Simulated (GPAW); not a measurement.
**1T-SbSBr monolayer: work function by functional and basis**

How far do functional and basis move the work function of 1T-SbSBr monolayer? Where a layer proves gapped, the work function hangs on where the smearing puts the Fermi level, and the band edges take its place.

Program: GPAW 26.7.0. Level of theory: GPAW, PAW setups; layer in a repeated cell with vacuum, relaxation of atoms and in-plane cell, in the first sound run; inputs show where later runs differ. Results are calculated unless marked as measured.

## 1. The structure

The cell holds 3 atoms: 1 Br, 1 Sb and 1 S. Cell: a = 4.056 Å, b = 4.056 Å, c = 16.802 Å, α = 90.0°, β = 90.0°, γ = 120.0°. Vacuum lies along c.

## 2. Relaxation

The atoms are relaxed first, since the surface dipole, and with it the work function, follows the positions of the outer layers.

File run.py:

```python
import json
import numpy as np
from ase import Atoms
from ase.filters import FrechetCellFilter
from ase.optimize import BFGS
from gpaw import GPAW, PW

slab = Atoms(
    ['Br', 'Sb', 'S'],
    positions=[
        [2.02813, 1.17094, 7.00000],
        [0.00000, 0.00000, 8.59131],
        [-0.00000, 2.34188, 9.80175]],
    cell=[[4.05625, 0.0, 0.0], [-2.02813, 3.51282, 0.0], [0.0, 0.0, 16.8018]],
    pbc=[True, True, True])

slab.calc = GPAW(mode=PW(600), xc='PBE', kpts={'size': (9, 9, 1), 'gamma': True},
                 occupations={'name': 'fermi-dirac', 'width': 0.05}, nbands='160%',
                 convergence={'density': 1e-05}, maxiter=200,
                 symmetry={'tolerance': 1e-3}, txt='slab.txt')
result = {}
# The in-plane cell is free; stress needs a cell that repeats along all three vectors
path = []
opt = BFGS(FrechetCellFilter(slab, mask=[1, 1, 0, 0, 0, 1]), maxstep=0.2)
opt.attach(lambda: path.append((slab.get_potential_energy(), slab.positions.tolist(), slab.get_forces().tolist())))
result['relaxed'] = bool(opt.run(fmax=0.02, steps=45))
result['path'] = path
result['cell'] = slab.cell.tolist()
print('in-plane lattice', slab.cell.cellpar().round(4)[[0, 1, 5]])
energy = slab.get_potential_energy()
fermi = slab.calc.get_fermi_level()
v = slab.calc.get_electrostatic_potential().mean((0, 1)) - fermi
n = slab.calc.get_pseudo_density().mean((0, 1))
L = slab.cell[2, 2]
z = np.arange(len(v)) * L / len(v)
low, high = slab.positions[:, 2].min(), slab.positions[:, 2].max()
below, above = np.interp([low - 4.8, high + 4.8], z, v)
slopes = [np.interp(x, z, np.gradient(v, z)) for x in (low - 4.8, high + 4.8)]
eps = np.array([[slab.calc.get_eigenvalues(k, s) for k in range(len(slab.calc.get_ibz_k_points()))]
                for s in range(slab.calc.get_number_of_spins())]) - fermi
top, bottom = eps[eps < 0].max(), eps[eps > 0].min()
dipole = slab.get_dipole_moment()[2]
print(f'energy {energy:.4f} eV, Fermi level {fermi:.4f} eV, dipole {dipole:.5f} e A')
print(f'potential 4.8 A off the faces, from the Fermi level: lower {below:.4f} eV, upper {above:.4f} eV')
print(f'slope of the potential there: lower {slopes[0]:.5f}, upper {slopes[1]:.5f} eV/A')
print(f'nearest levels on the mesh: {top:.4f} and {bottom:.4f} eV')
print('magnetic moment', round(slab.get_magnetic_moment(), 3))
result.update(energy=energy, fermi=fermi, dipole=dipole, below=below, above=above, slopes=slopes, edges=[top, bottom],
              z=z.tolist(), v=v.tolist(), n=n.tolist(), positions=slab.positions.tolist(),
              forces=slab.get_forces(apply_constraint=False).tolist(), moments=slab.get_magnetic_moments().tolist())
json.dump(result, open('result.json', 'w'))
```

Command:

```bash
> OMP_NUM_THREADS=1 OPENBLAS_NUM_THREADS=1 python run.py
```

Output:

```text
Step          Energy          fmax
BFGS:    0      -10.994134        1.687848
BFGS:    1      -11.067005        1.423510
BFGS:    2      -11.237705        0.370561
BFGS:    3      -11.247744        0.319986
BFGS:    4      -11.257672        0.391054
BFGS:    5      -11.274949        0.426294
BFGS:    6      -11.296684        0.358479
BFGS:    7      -11.312068        0.190484
BFGS:    8      -11.317528        0.083594
BFGS:    9      -11.317976        0.054427
BFGS:   10      -11.318060        0.037406
BFGS:   11      -11.318118        0.008401
in-plane lattice [  3.9871   3.9871 120.    ]
energy -11.3181 eV, Fermi level -1.8794 eV, dipole 0.01174 e A
potential 4.8 A off the faces, from the Fermi level: lower 5.4844 eV, upper 5.4484 eV
slope of the potential there: lower 0.00924, upper 0.00929 eV/A
nearest levels on the mesh: -0.7296 and 0.6299 eV
magnetic moment 0.0
```

Elapsed: 2.7 min, on 1 thread of AMD EPYC 9R45 (Zen 5), shared host; peak memory 0.44 GiB.

Numbers from this step:

| Quantity | Value |
| --- | --- |
| dipole along the normal | 0.01174 e·Å |
| levels nearest the Fermi level on the mesh | -0.7296, 0.6299 eV from the Fermi level |

The electrostatic potential energy of an electron (without an applied field's), less the Fermi level, planar mean by z:

| z (Å) | electrostatic potential energy of an electron (without an applied field's), less the Fermi level, planar mean (eV) |
| --- | --- |
| 0.0 | 5.47 |
| 0.5 | 5.47 |
| 1.0 | 5.48 |
| 1.5 | 5.48 |
| 2.0 | 5.49 |
| 2.5 | 5.49 |
| 3.0 | 5.49 |
| 3.5 | 5.50 |
| 4.0 | 5.50 |
| 4.5 | 5.47 |
| 5.0 | 5.35 |
| 5.5 | 4.68 |
| 6.0 | 1.46 |
| 6.5 | -7.79 |
| 7.0 | -7.22 |
| 7.5 | -0.738 |
| 8.0 | -4.13 |
| 8.5 | -14.1 |
| 9.0 | -11.0 |
| 9.5 | -5.97 |
| 10.0 | -11.4 |
| 10.5 | -1.91 |
| 11.0 | 3.72 |
| 11.5 | 5.06 |
| 12.0 | 5.35 |
| 12.5 | 5.41 |
| 13.0 | 5.43 |
| 13.5 | 5.44 |
| 14.0 | 5.44 |
| 14.5 | 5.45 |
| 15.0 | 5.45 |
| 15.5 | 5.45 |
| 16.0 | 5.46 |
| 16.5 | 5.46 |

Pseudo valence density, planar mean against z:

```
z (Å)  pseudo valence density, planar mean (e/Å³)
    3                                      1.7e-5
    4                                      3.9e-4
    5                                     0.00983
    6                                       0.190
    7                                       0.312
    8                                       0.285
    9                                       0.685
   10                                       0.280
   11                                      0.0868
   12                                     0.00412
   13                                      1.9e-4
   14                                      9.1e-6
```

The relaxation lowered the energy of the cell by 0.324 eV (energies extrapolated to zero smearing; the optimiser's log prints free energies). The largest force left on a free atom is 0.0084 eV/Å.

## 3. Plane waves, PBE

The work function is the vacuum plateau of the electrostatic potential less the Fermi level; a dipole layer lets the two faces have plateaus of their own.

This step: GPAW, PAW setups; slab in vacuum (GPAW 26.7.0).

The cell differs from the one that the last finished run ended in (c 16.802 → 17.312 Å).

run.py: that of step 2 with these lines changed.

```diff
@@ -3,4 +3,2 @@
 from ase import Atoms
-from ase.filters import FrechetCellFilter
-from ase.optimize import BFGS
 from gpaw import GPAW, PW
@@ -10,21 +8,14 @@
     positions=[
-        [2.02813, 1.17094, 7.00000],
-        [0.00000, 0.00000, 8.59131],
-        [-0.00000, 2.34188, 9.80175]],
-    cell=[[4.05625, 0.0, 0.0], [-2.02813, 3.51282, 0.0], [0.0, 0.0, 16.8018]],
-    pbc=[True, True, True])
+        [1.99355, 1.15097, 7.00000],
+        [0.00000, -0.00000, 8.93299],
+        [-0.00000, 2.30195, 10.31242]],
+    cell=[[3.98708, -0.0, 0.0], [-1.99355, 3.45292, 0.0], [0.0, 0.0, 17.3124]],
+    pbc=[True, True, False])
 
-slab.calc = GPAW(mode=PW(600), xc='PBE', kpts={'size': (9, 9, 1), 'gamma': True},
+slab.calc = GPAW(mode=PW(400), xc='PBE', kpts={'size': (9, 9, 1), 'gamma': True},
                  occupations={'name': 'fermi-dirac', 'width': 0.05}, nbands='160%',
                  convergence={'density': 1e-05}, maxiter=200,
+                 poissonsolver={'dipolelayer': 'xy'},
                  symmetry={'tolerance': 1e-3}, txt='slab.txt')
 result = {}
-# The in-plane cell is free; stress needs a cell that repeats along all three vectors
-path = []
-opt = BFGS(FrechetCellFilter(slab, mask=[1, 1, 0, 0, 0, 1]), maxstep=0.2)
-opt.attach(lambda: path.append((slab.get_potential_energy(), slab.positions.tolist(), slab.get_forces().tolist())))
-result['relaxed'] = bool(opt.run(fmax=0.02, steps=45))
-result['path'] = path
-result['cell'] = slab.cell.tolist()
-print('in-plane lattice', slab.cell.cellpar().round(4)[[0, 1, 5]])
 energy = slab.get_potential_energy()
```

Output:

```text
energy -11.1773 eV, Fermi level -1.9851 eV, dipole 0.00800 e A
potential 4.8 A off the faces, from the Fermi level: lower 5.5207 eV, upper 5.4134 eV
slope of the potential there: lower -0.00003, upper 0.00005 eV/A
nearest levels on the mesh: -0.7308 and 0.6312 eV
magnetic moment 0.0
```

Elapsed: 7.4 s, on 1 thread; peak memory 0.21 GiB.

Numbers from this step:

```
dipole along the normal                    : 0.008000 e·Å
levels nearest the Fermi level on the mesh : -0.7308, 0.6312 eV from the Fermi level
upper work function                        : 5.413 eV
lower work function                        : 5.521 eV
upper ionisation energy                    : 6.144 eV
```

The electrostatic potential energy of an electron (without an applied field's), less the Fermi level, planar mean by z:

z (Å), electrostatic potential energy of an electron (without an applied field's), less the Fermi level, planar mean (eV) and a bar from the least value:
```
      0.0        5.5 ##############################
      0.5        5.5 ##############################
      1.0        5.5 ##############################
      1.5        5.5 ##############################
      2.0        5.5 ##############################
      2.5        5.5 ##############################
      3.0        5.5 ##############################
      3.5        5.5 ##############################
      4.0        5.5 ##############################
      4.5        5.5 ##############################
      5.0        5.5 ##############################
      5.5        5.2 ##############################
      6.0        3.8 ############################
      6.5       -1.9 ###################
      7.0      -10.0 #######
      7.5       -3.4 #################
      8.0       -1.0 #####################
      8.5       -8.4 ##########
      9.0      -15.1 
      9.5       -7.4 ###########
     10.0       -8.2 ##########
     10.5       -8.6 #########
     11.0        1.4 ########################
     11.5        4.5 #############################
     12.0        5.2 ##############################
     12.5        5.4 ##############################
     13.0        5.4 ##############################
     13.5        5.4 ##############################
     14.0        5.4 ##############################
     14.5        5.4 ##############################
     15.0        5.4 ##############################
     15.5        5.4 ##############################
     16.0        5.4 ##############################
     16.5        5.4 ##############################
     17.0        5.4 ##############################
```

The pseudo valence density, planar mean by z:

z (Å), pseudo valence density, planar mean (e/Å³) and a bar from the least value:
```
     0.00       0.00 
     0.43       0.00 
     0.87       0.00 
     1.30       0.00 
     1.95       0.00 
     2.38       0.00 
     2.81       0.00 
     3.25       0.00 
     3.68       0.00 
     4.11       0.00 
     4.54       0.00 
     4.98       0.00 
     5.63       0.03 #
     6.06       0.11 ###
     6.49       0.27 #######
     6.92       0.28 #######
     7.36       0.32 ########
     7.79       0.24 ######
     8.22       0.25 #######
     8.87       1.13 ##############################
     9.31       0.63 #################
     9.74       0.37 ##########
    10.17       0.31 ########
    10.60       0.28 #######
    11.04       0.16 ####
    11.47       0.05 #
    12.12       0.01 
    12.55       0.00 
    12.98       0.00 
    13.42       0.00 
    13.85       0.00 
    14.28       0.00 
    14.72       0.00 
    15.15       0.00 
    15.80       0.00 
    16.23       0.00 
    16.66       0.00 
    17.10       0.00
```

The layer is gapped, so the Fermi level lies somewhere inside the gap, set by smearing and numerics, and these work functions are no property of the material; the band edges below the vacuum level are. The potential is flat to 5.4e-5 eV/Å where it is read, so the vacuum is wide enough.

## 4. Self-consistent run: xc = "LDA"

The same geometry under LDA, to see how far the functional moves the levels against the vacuum.

run.py: that of step 3 with these lines changed.

```diff
@@ -14,3 +14,3 @@
 
-slab.calc = GPAW(mode=PW(400), xc='PBE', kpts={'size': (9, 9, 1), 'gamma': True},
+slab.calc = GPAW(mode=PW(400), xc='LDA', kpts={'size': (9, 9, 1), 'gamma': True},
                  occupations={'name': 'fermi-dirac', 'width': 0.05}, nbands='160%',
```

Output:

```text
energy -12.7162 eV, Fermi level -2.2961 eV, dipole 0.00994 e A
potential 4.8 A off the faces, from the Fermi level: lower 5.8257 eV, upper 5.6930 eV
slope of the potential there: lower -0.00003, upper 0.00005 eV/A
nearest levels on the mesh: -0.6715 and 0.5730 eV
magnetic moment 0.0
```

Run time: 6.8 s. Hardware: 1 thread; peak memory 0.2 GiB.

This step gave:

```yaml
dipole_along_the_normal: 0.009939 e·Å
levels_nearest_the_fermi_level_on_the_mesh: -0.6715, 0.5730 eV from the Fermi level
upper_work_function: 5.693 eV
lower_work_function: 5.826 eV
upper_ionisation_energy: 6.364 eV
```

Table of electrostatic potential energy of an electron (without an applied field's), less the Fermi level, planar mean by z:

| z (Å) | electrostatic potential energy of an electron (without an applied field's), less the Fermi level, planar mean (eV) |
| --- | --- |
| 0 | 5.76 |
| 1 | 5.83 |
| 2 | 5.83 |
| 3 | 5.83 |
| 4 | 5.82 |
| 5 | 5.76 |
| 6 | 4.15 |
| 7 | -9.67 |
| 8 | -0.576 |
| 9 | -14.7 |
| 10 | -7.83 |
| 11 | 1.67 |
| 12 | 5.51 |
| 13 | 5.68 |
| 14 | 5.69 |
| 15 | 5.69 |
| 16 | 5.69 |
| 17 | 5.71 |

The pseudo valence density, planar mean by z:

z (Å), pseudo valence density, planar mean (e/Å³) and a bar from the least value:
```
     0.00       0.00 
     0.65       0.00 
     1.08       0.00 
     1.73       0.00 
     2.38       0.00 
     3.03       0.00 
     3.46       0.00 
     4.11       0.00 
     4.76       0.00 
     5.41       0.01 
     5.84       0.06 ##
     6.49       0.26 #######
     7.14       0.29 ########
     7.57       0.29 ########
     8.22       0.25 #######
     8.87       1.13 ##############################
     9.52       0.41 ###########
     9.95       0.36 #########
    10.60       0.28 #######
    11.25       0.09 ##
    11.69       0.03 #
    12.34       0.00 
    12.98       0.00 
    13.63       0.00 
    14.07       0.00 
    14.72       0.00 
    15.36       0.00 
    16.01       0.00 
    16.45       0.00 
    17.10       0.00
```

Force by atom:

```
atom  x (eV/Å)  y (eV/Å)  z (eV/Å)   size
 Br1     0.000     0.000     0.401  0.401
 Sb2     0.000     0.000    -0.016  0.016
  S3     0.000     0.000    -0.386  0.386
```

The highest filled level lies 0.671 eV under the Fermi level, so the ionisation energy from the upper face is 5.693 + 0.671 = 6.364 eV, against 6.144 eV in the base run.

## 5. Self-consistent run: xc = "revPBE"

The same geometry under revPBE, to see how far the functional moves the levels against the vacuum.

run.py: that of step 4 with these lines changed.

```diff
@@ -14,3 +14,3 @@
 
-slab.calc = GPAW(mode=PW(400), xc='LDA', kpts={'size': (9, 9, 1), 'gamma': True},
+slab.calc = GPAW(mode=PW(400), xc='revPBE', kpts={'size': (9, 9, 1), 'gamma': True},
                  occupations={'name': 'fermi-dirac', 'width': 0.05}, nbands='160%',
```

Output:

```text
energy -10.4301 eV, Fermi level -1.8729 eV, dipole 0.00795 e A
potential 4.8 A off the faces, from the Fermi level: lower 5.4044 eV, upper 5.2978 eV
slope of the potential there: lower -0.00004, upper 0.00006 eV/A
nearest levels on the mesh: -0.7586 and 0.6582 eV
magnetic moment 0.0
```

Run time: 7.3 s. Hardware: 1 thread; peak memory 0.21 GiB.

Numbers from this step:

```
dipole along the normal                    : 0.007948 e·Å
levels nearest the Fermi level on the mesh : -0.7586, 0.6582 eV from the Fermi level
upper work function                        : 5.298 eV
lower work function                        : 5.404 eV
upper ionisation energy                    : 6.056 eV
```

Table of electrostatic potential energy of an electron (without an applied field's), less the Fermi level, planar mean by z:

```
z (Å)  electrostatic potential energy of an electron (without an applied field's), less the Fermi level, planar mean (eV)
  0.0                                                                                                                5.35
  0.5                                                                                                                5.40
  1.0                                                                                                                5.40
  1.5                                                                                                                5.40
  2.0                                                                                                                5.40
  2.5                                                                                                                5.40
  3.0                                                                                                                5.40
  3.5                                                                                                                5.40
  4.0                                                                                                                5.40
  4.5                                                                                                                5.39
  5.0                                                                                                                5.34
  5.5                                                                                                                5.07
  6.0                                                                                                                3.74
  6.5                                                                                                               -2.03
  7.0                                                                                                               -10.1
  7.5                                                                                                               -3.54
  8.0                                                                                                               -1.09
  8.5                                                                                                               -8.54
  9.0                                                                                                               -15.2
  9.5                                                                                                               -7.46
 10.0                                                                                                               -8.27
 10.5                                                                                                               -8.75
 11.0                                                                                                                1.31
 11.5                                                                                                                4.44
 12.0                                                                                                                5.11
 12.5                                                                                                                5.26
 13.0                                                                                                                5.29
 13.5                                                                                                                5.30
 14.0                                                                                                                5.30
 14.5                                                                                                                5.30
 15.0                                                                                                                5.30
 15.5                                                                                                                5.30
 16.0                                                                                                                5.30
 16.5                                                                                                                5.30
 17.0                                                                                                                5.31
```

The highest filled level lies 0.759 eV under the Fermi level, so the ionisation energy from the upper face is 5.298 + 0.759 = 6.056 eV, against 6.144 eV in the base run.

(Part 1 of 2 ends here.)

[Logs are printed without paths, hosts, clocks, repeated set-up lines and the standing remarks that a program may print on its own settings, such as how far it seeks lower states.]

[Hosts, paths, dates, database ids (printed as entryN), source tags and the programs' standing remarks are cut or masked in the printed files.]
